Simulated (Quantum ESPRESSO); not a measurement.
# InP (3C polytype, cell built by hand): band edges, effective masses and transport, part 2 of 6

Wanted: the gap, valleys, effective masses and constant-relaxation-time transport of InP (3C polytype, cell built by hand).

Quantum ESPRESSO 7.5; DFT PBEsol, scalar-relativistic, plane waves, GBRV ultrasoft pseudopotentials.

So far, gap on the ground-state mesh (eV): step 2 (a first look on a coarse mesh) 0.566.

**3. Relaxing the structure**

Gaps and masses hang on the geometry, which is therefore relaxed at this level first.

File relax.in:

```
 &control
    calculation='vc-relax',
    prefix='x',
    outdir='./tmp',
    pseudo_dir='./pseudo',
    tprnfor=.true.,
    tstress=.true.,
    forc_conv_thr=2.0d-05,
    etot_conv_thr=1.0d-07,
    nstep=40,
 /
 &system
    ibrav=0,
    nat=2,
    ntyp=2,
    ecutwfc=40.0,
    ecutrho=240.0,
    occupations='fixed',
    nbnd=11,
 /
 &electrons
    conv_thr=1.0d-11,
    mixing_beta=0.7,
    electron_maxstep=100,
 /
 &ions
 /
 &cell
    press_conv_thr=0.1,
 /
ATOMIC_SPECIES
 In    114.8180  In.upf
 P      30.9738  P.upf
CELL_PARAMETERS angstrom
     0.000000000    2.934493000    2.934493000
     2.934493000    0.000000000    2.934493000
     2.934493000    2.934493000    0.000000000
ATOMIC_POSITIONS crystal
 In     0.000000000   0.000000000   0.000000000
 P      0.750000000   0.750000000   0.750000000
K_POINTS automatic
 10 10 10 0 0 0
```

Launch:

```bash
OMP_NUM_THREADS=1 mpirun -n 4 pw.x -nk 4 -in relax.in > relax.out
```

What it wrote:

```text
[banner, memory and clock lines left out]
Program PWSCF v.7.5

     Message from routine setup:
     using ibrav=0 with symmetry is DISCOURAGED, use correct ibrav instead

     G-vector sticks info

     bravais-lattice index     =            0
     lattice parameter (alat)  =       7.8424  a.u.
     unit-cell volume          =     341.0561 (a.u.)^3
     number of atoms/cell      =            2
     number of atomic types    =            2
     number of electrons       =        18.00
     number of Kohn-Sham states=           11
     kinetic-energy cutoff     =      40.0000  Ry
     charge density cutoff     =     240.0000  Ry
     scf convergence threshold =      1.0E-11
     mixing beta               =       0.7000
     number of iterations used =            8  plain     mixing
     energy convergence thresh.=      1.0E-07
     force convergence thresh. =      2.0E-05
     press convergence thresh. =      1.0E-01
     Exchange-correlation= SLA  PW   PSX  PSC
                           (   1   4  10   8   0   0   0)
     nstep                     =           40

     celldm(1)=   7.842363  celldm(2)=   0.000000  celldm(3)=   0.000000
     celldm(4)=   0.000000  celldm(5)=   0.000000  celldm(6)=   0.000000

     crystal axes: (cart. coord. in units of alat)
               a(1) = (   0.000000   0.707107   0.707107 )
               a(2) = (   0.707107   0.000000   0.707107 )
               a(3) = (   0.707107   0.707107   0.000000 )

     reciprocal axes: (cart. coord. in units 2 pi/alat)
               b(1) = ( -0.707107  0.707107  0.707107 )
               b(2) = (  0.707107 -0.707107  0.707107 )
               b(3) = (  0.707107  0.707107 -0.707107 )

     PseudoPot. # 1 for In read from file:
     ./pseudo/In.upf
     Pseudo is Ultrasoft + core correction, Zval = 13.0
     Using radial grid of  889 points,  6 beta functions with:
                l(1) =   0
                l(2) =   0
                l(3) =   1
                l(4) =   1
                l(5) =   2
                l(6) =   2
     Q(r) pseudized with  6 coefficients,  rinner =    1.400   1.400   1.400
                                                       1.400   1.400

     PseudoPot. # 2 for P  read from file:
     ./pseudo/P.upf
     Pseudo is Ultrasoft + core correction, Zval =  5.0
     Using radial grid of  903 points,  6 beta functions with:
                l(1) =   0
                l(2) =   0
                l(3) =   1
                l(4) =   1
                l(5) =   2
                l(6) =   2
     Q(r) pseudized with  8 coefficients,  rinner =    1.300   1.300   1.300
                                                       1.300   1.300

     atomic species   valence    mass     pseudopotential
     In               13.00   114.81800     In( 1.00)
     P                 5.00    30.97380     P ( 1.00)

     24 Sym. Ops. (no inversion) found

   Cartesian axes

     site n.     atom                  positions (alat units)
         1        In     tau(   1) = (   0.0000000   0.0000000   0.0000000  )
         2        P      tau(   2) = (   1.0606602   1.0606602   1.0606602  )

     number of k points=    47
                       cart. coord. in units 2pi/alat
        k(    1) = (   0.0000000   0.0000000   0.0000000), wk =   0.0020000
        k(    2) = (   0.0707107   0.0707107  -0.0707107), wk =   0.0160000
        k(    3) = (   0.1414214   0.1414214  -0.1414214), wk =   0.0160000
        k(    4) = (   0.2121320   0.2121320  -0.2121320), wk =   0.0160000
        k(    5) = (   0.2828427   0.2828427  -0.2828427), wk =   0.0160000
        k(    6) = (  -0.3535534  -0.3535534   0.3535534), wk =   0.0080000
        k(    7) = (   0.1414214  -0.0000000   0.0000000), wk =   0.0120000
        k(    8) = (   0.2121320   0.0707107  -0.0707107), wk =   0.0480000
        k(    9) = (   0.2828427   0.1414214  -0.1414214), wk =   0.0480000
        k(   10) = (   0.3535534   0.2121320  -0.2121320), wk =   0.0480000
        k(   11) = (  -0.2828427  -0.4242641   0.4242641), wk =   0.0480000
        k(   12) = (  -0.2121320  -0.3535534   0.3535534), wk =   0.0480000
        k(   13) = (  -0.1414214  -0.2828427   0.2828427), wk =   0.0480000
        k(   14) = (  -0.0707107  -0.2121320   0.2121320), wk =   0.0480000
        k(   15) = (   0.0000000  -0.1414214   0.1414214), wk =   0.0240000
        k(   16) = (   0.2828427  -0.0000000   0.0000000), wk =   0.0120000
[...]
Dense  grid:    21547 G-vectors     FFT dimensions: (  40,  40,  40)

     Smooth grid:    11575 G-vectors     FFT dimensions: (  32,  32,  32)

     Initial potential from superposition of free atoms

     starting charge      16.4998, renormalised to      18.0000
     Starting wfcs are   13 randomized atomic wfcs

     per-process dynamical memory:    38.3 Mb

     Self-consistent Calculation

     iteration #  1     ecut=    40.00 Ry     beta= 0.70
     Davidson diagonalization with overlap
     ethr =  1.00E-02,  avg # of iterations =  3.1

     total energy              =    -147.42083549 Ry
     estimated scf accuracy    <       2.53721599 Ry

     iteration #  2     ecut=    40.00 Ry     beta= 0.70
     Davidson diagonalization with overlap
     ethr =  1.00E-02,  avg # of iterations =  2.0

     total energy              =    -148.42832728 Ry
     estimated scf accuracy    <       1.40378825 Ry

     iteration #  3     ecut=    40.00 Ry     beta= 0.70
     Davidson diagonalization with overlap
     ethr =  7.80E-03,  avg # of iterations =  2.0

     total energy              =    -148.68938337 Ry
     estimated scf accuracy    <       0.01607340 Ry

     iteration #  4     ecut=    40.00 Ry     beta= 0.70
     Davidson diagonalization with overlap
     ethr =  8.93E-05,  avg # of iterations =  2.5

     total energy              =    -148.69344605 Ry
     estimated scf accuracy    <       0.00036613 Ry

     iteration #  5     ecut=    40.00 Ry     beta= 0.70
     Davidson diagonalization with overlap
     ethr =  2.03E-06,  avg # of iterations =  6.1

     total energy              =    -148.69360040 Ry
     estimated scf accuracy    <       0.00001465 Ry

     iteration #  6     ecut=    40.00 Ry     beta= 0.70
     Davidson diagonalization with overlap
     ethr =  8.14E-08,  avg # of iterations =  5.4

     total energy              =    -148.69360870 Ry
     estimated scf accuracy    <       0.00000079 Ry

     iteration #  7     ecut=    40.00 Ry     beta= 0.70
     Davidson diagonalization with overlap
     ethr =  4.37E-09,  avg # of iterations =  4.4

     total energy              =    -148.69360925 Ry
     estimated scf accuracy    <       0.00000015 Ry

[...]
l(4) =   1
                l(5) =   2
                l(6) =   2
     Q(r) pseudized with  8 coefficients,  rinner =    1.300   1.300   1.300
                                                       1.300   1.300

     atomic species   valence    mass     pseudopotential
     In               13.00   114.81800     In( 1.00)
     P                 5.00    30.97380     P ( 1.00)

     24 Sym. Ops. (no inversion) found

   Cartesian axes

     site n.     atom                  positions (alat units)
         1        In     tau(   1) = (  -0.0000000   0.0000000   0.0000000  )
         2        P      tau(   2) = (   1.0588387   1.0588387   1.0588387  )

     number of k points=    47
                       cart. coord. in units 2pi/alat
[...]
k(   40) = (   0.0000000  -0.2833293   0.4249939), wk =   0.0480000
        k(   41) = (  -0.1416646  -0.5666586   0.7083232), wk =   0.0480000
        k(   42) = (  -0.0708323  -0.4958263   0.6374909), wk =   0.0960000
        k(   43) = (  -0.0000000  -0.4249939   0.5666586), wk =   0.0480000
        k(   44) = (  -0.7083232   0.1416646   0.0000000), wk =   0.0240000
        k(   45) = (  -0.1416646  -0.4249939   0.7083232), wk =   0.0480000
        k(   46) = (  -0.0708323  -0.3541616   0.6374909), wk =   0.0480000
        k(   47) = (  -0.7083232   0.2833293   0.0000000), wk =   0.0240000

     Dense  grid:    21331 G-vectors     FFT dimensions: (  40,  40,  40)

     Smooth grid:    11575 G-vectors     FFT dimensions: (  32,  32,  32)

     Initial potential from superposition of free atoms

     starting charge      16.4998, renormalised to      18.0000
     Starting wfcs are   13 randomized atomic wfcs

     per-process dynamical memory:    43.7 Mb

     Self-consistent Calculation

[...]
c_bands:  1 eigenvalues not converged
     c_bands:  1 eigenvalues not converged
[...]
total energy              =    -148.69356421 Ry
[...]
iteration #  8     ecut=    40.00 Ry     beta= 0.70
     Davidson diagonalization with overlap
     ethr =  1.19E-08,  avg # of iterations =  2.0

     total energy              =    -148.69356463 Ry
     estimated scf accuracy    <          6.1E-09 Ry

     iteration #  9     ecut=    40.00 Ry     beta= 0.70
     Davidson diagonalization with overlap
     ethr =  3.38E-11,  avg # of iterations =  6.1

     total energy              =    -148.69356465 Ry
     estimated scf accuracy    <       0.00000001 Ry

     iteration # 10     ecut=    40.00 Ry     beta= 0.70
     Davidson diagonalization with overlap
     ethr =  3.38E-11,  avg # of iterations =  2.0

     total energy              =    -148.69356466 Ry
     estimated scf accuracy    <          7.2E-10 Ry

     iteration # 11     ecut=    40.00 Ry     beta= 0.70
     Davidson diagonalization with overlap
     ethr =  4.02E-12,  avg # of iterations =  2.5

     total energy              =    -148.69356466 Ry
     estimated scf accuracy    <          9.1E-11 Ry

     iteration # 12     ecut=    40.00 Ry     beta= 0.70
     Davidson diagonalization with overlap
     ethr =  5.04E-13,  avg # of iterations =  3.9

     total energy              =    -148.69356466 Ry
     estimated scf accuracy    <          1.1E-11 Ry

     iteration # 13     ecut=    40.00 Ry     beta= 0.70
     Davidson diagonalization with overlap
     ethr =  1.00E-13,  avg # of iterations =  3.1

     total energy              =    -148.69356466 Ry
     estimated scf accuracy    <          6.5E-13 Ry

     iteration # 14     ecut=    40.00 Ry     beta= 0.70
     Davidson diagonalization with overlap
     ethr =  1.00E-13,  avg # of iterations =  1.0

     total energy              =    -148.69356466 Ry
     estimated scf accuracy    <          4.7E-13 Ry

     iteration # 15     ecut=    40.00 Ry     beta= 0.70
     Davidson diagonalization with overlap
     ethr =  1.00E-13,  avg # of iterations =  1.0

     End of self-consistent calculation

          k = 0.0000 0.0000 0.0000 (  1459 PWs)   bands (ev):

[...]
k = 0.0000-0.1417 0.1417 (  1438 PWs)   bands (ev):

[...]
k = 0.2833 0.0000-0.0000 (  1463 PWs)   bands (ev):

[...]
k = 0.3542 0.0708-0.0708 (  1444 PWs)   bands (ev):

[...]
k = 0.4250 0.1417-0.1417 (  1447 PWs)   bands (ev):

[...]
k = 0.0000-0.2833 0.2833 (  1432 PWs)   bands (ev):

[...]
k = 0.4250-0.0000 0.0000 (  1443 PWs)   bands (ev):

[...]
k = 0.4958 0.0708-0.0708 (  1449 PWs)   bands (ev):

[...]
k = 0.5667 0.0000-0.0000 (  1451 PWs)   bands (ev):

[...]
k = 0.0000-0.5667 0.5667 (  1450 PWs)   bands (ev):

[...]
k =-0.7083 0.0000 0.0000 (  1428 PWs)   bands (ev):

[...]
k = 0.2833 0.1417-0.0000 (  1445 PWs)   bands (ev):

[...]
k = 0.3542 0.2125-0.0708 (  1444 PWs)   bands (ev):

[...]
k = 0.4250 0.1417-0.0000 (  1443 PWs)   bands (ev):

[...]
k =-0.2125-0.4958 0.6375 (  1460 PWs)   bands (ev):

[...]
k =-0.1417-0.4250 0.5667 (  1455 PWs)   bands (ev):

[...]
k =-0.0708-0.3542 0.4958 (  1454 PWs)   bands (ev):

[...]
k = 0.0000-0.2833 0.4250 (  1459 PWs)   bands (ev):

    -7.3848  -7.2139  -7.1978  -7.1182  -7.0942  -2.9850   2.0398   4.0620
     5.5323  10.2351  11.2295

          k =-0.1417-0.5667 0.7083 (  1453 PWs)   bands (ev):

    -7.4259  -7.1799  -7.1697  -7.1443  -7.0786  -2.5785   1.5856   4.3547
     4.6178   9.2827   9.8189

          k =-0.0708-0.4958 0.6375 (  1459 PWs)   bands (ev):

    -7.4244  -7.1875  -7.1669  -7.1371  -7.0838  -2.2836   1.2658   3.8319
     4.5463   9.5733  10.6587

          k =-0.0000-0.4250 0.5667 (  1455 PWs)   bands (ev):

    -7.4128  -7.1997  -7.1718  -7.1264  -7.0922  -2.2837   1.2879   3.5072
     4.7778   9.8291  11.6621

          k =-0.7083 0.1417 0.0000 (  1448 PWs)   bands (ev):

    -7.4395  -7.1700  -7.1626  -7.1461  -7.0764  -2.2118   1.1227   4.2974
     4.2977   9.1641   9.6375

          k =-0.1417-0.4250 0.7083 (  1452 PWs)   bands (ev):

    -7.4104  -7.2021  -7.1726  -7.1281  -7.0897  -2.4246   1.4488   3.7909
     4.6048  10.6721  10.8885

          k =-0.0708-0.3542 0.6375 (  1450 PWs)   bands (ev):

    -7.4123  -7.2032  -7.1683  -7.1259  -7.0925  -2.2505   1.2794   3.6635
     4.4021  10.7759  11.2574

          k =-0.7083 0.2833 0.0000 (  1446 PWs)   bands (ev):

    -7.4200  -7.1959  -7.1639  -7.1313  -7.0885  -2.1649   1.2095   3.9499
     3.9736  10.5900  10.8696

     highest occupied, lowest unoccupied level (ev):     6.9029    7.5001

!    total energy              =    -148.69356466 Ry
     estimated scf accuracy    <          8.5E-14 Ry

     The total energy is the sum of the following terms:
     one-electron contribution =     -55.64787095 Ry
     hartree contribution      =      39.99521228 Ry
     xc contribution           =     -43.28844934 Ry
     ewald contribution        =     -89.75245664 Ry

     convergence has been achieved in  15 iterations

     Forces acting on atoms (cartesian axes, Ry/au):

     atom    1 type  1   force =     0.00000000   -0.00000000   -0.00000000
     atom    2 type  2   force =    -0.00000000    0.00000000    0.00000000

     Total force =     0.000000     Total SCF correction =     0.000000

     Computing stress (Cartesian axis) and pressure

          total   stress  (Ry/bohr**3)                   (kbar)     P=        0.12
   0.00000080  -0.00000000   0.00000000            0.12       -0.00        0.00
  -0.00000000   0.00000080   0.00000000           -0.00        0.12        0.00
   0.00000000  -0.00000000   0.00000080            0.00       -0.00        0.12

     XML data file, charge density, pseudopotentials, collected wavefunctions
```

Wall time 52 s (4 MPI ranks of Intel Xeon at 2.50GHz (Skylake/Cascade Lake), shared host); peak memory 0.09 GiB; 3.4 min of CPU time.

Relaxation path:

```
step  energy less that of the first step (eV)  largest force (eV/Å)  volume (Å³)
   1                                   0.0000                0.0000        50.54
   2                                  -0.0002                0.0000        50.45
   3                                  -0.0003                0.0000        50.32
   4                                  -0.0003                0.0000        50.28
   5                                  -0.0003                0.0000        50.28
   6                                   0.0006                0.0000        50.28
```

```
conventional cell, symmetrised  before  after  change
                         a (Å)   5.869  5.859  -0.2 %
                         b (Å)   5.869  5.859  -0.2 %
                         c (Å)   5.869  5.859  -0.2 %
              volume (Å³/atom)   25.27  25.14  -0.5 %
```

Final coordinates:

```
In P
1.0
     0.00000    2.92945    2.92945
     2.92945    0.00000    2.92945
     2.92945    2.92945    0.00000
In P
1 1
Direct
  0.00000 0.00000 0.00000
  0.75000 0.75000 0.75000
```

This step gave:

| Quantity | Value |
| --- | --- |
| free energy | -2023.0790 eV |
| energy per atom | -1011.5395 eV |
| volume per atom | 25.14 Å³ |
| pressure | 0.01200 GPa |
| gap on the ground-state mesh | 0.5972 eV |

The cell shrank by 0.5 % in volume.

[end of part 2 of 6]

[Launcher and loader lines and one remark on files are left out of these logs.]

[Logs are printed without paths, hosts, clocks, repeated set-up lines and the standing remarks that a program may print on its own settings, such as how far it seeks lower states.]

[Hosts, paths, dates, database ids (printed as entryN), source tags and the programs' standing remarks are cut or masked in the printed files.]
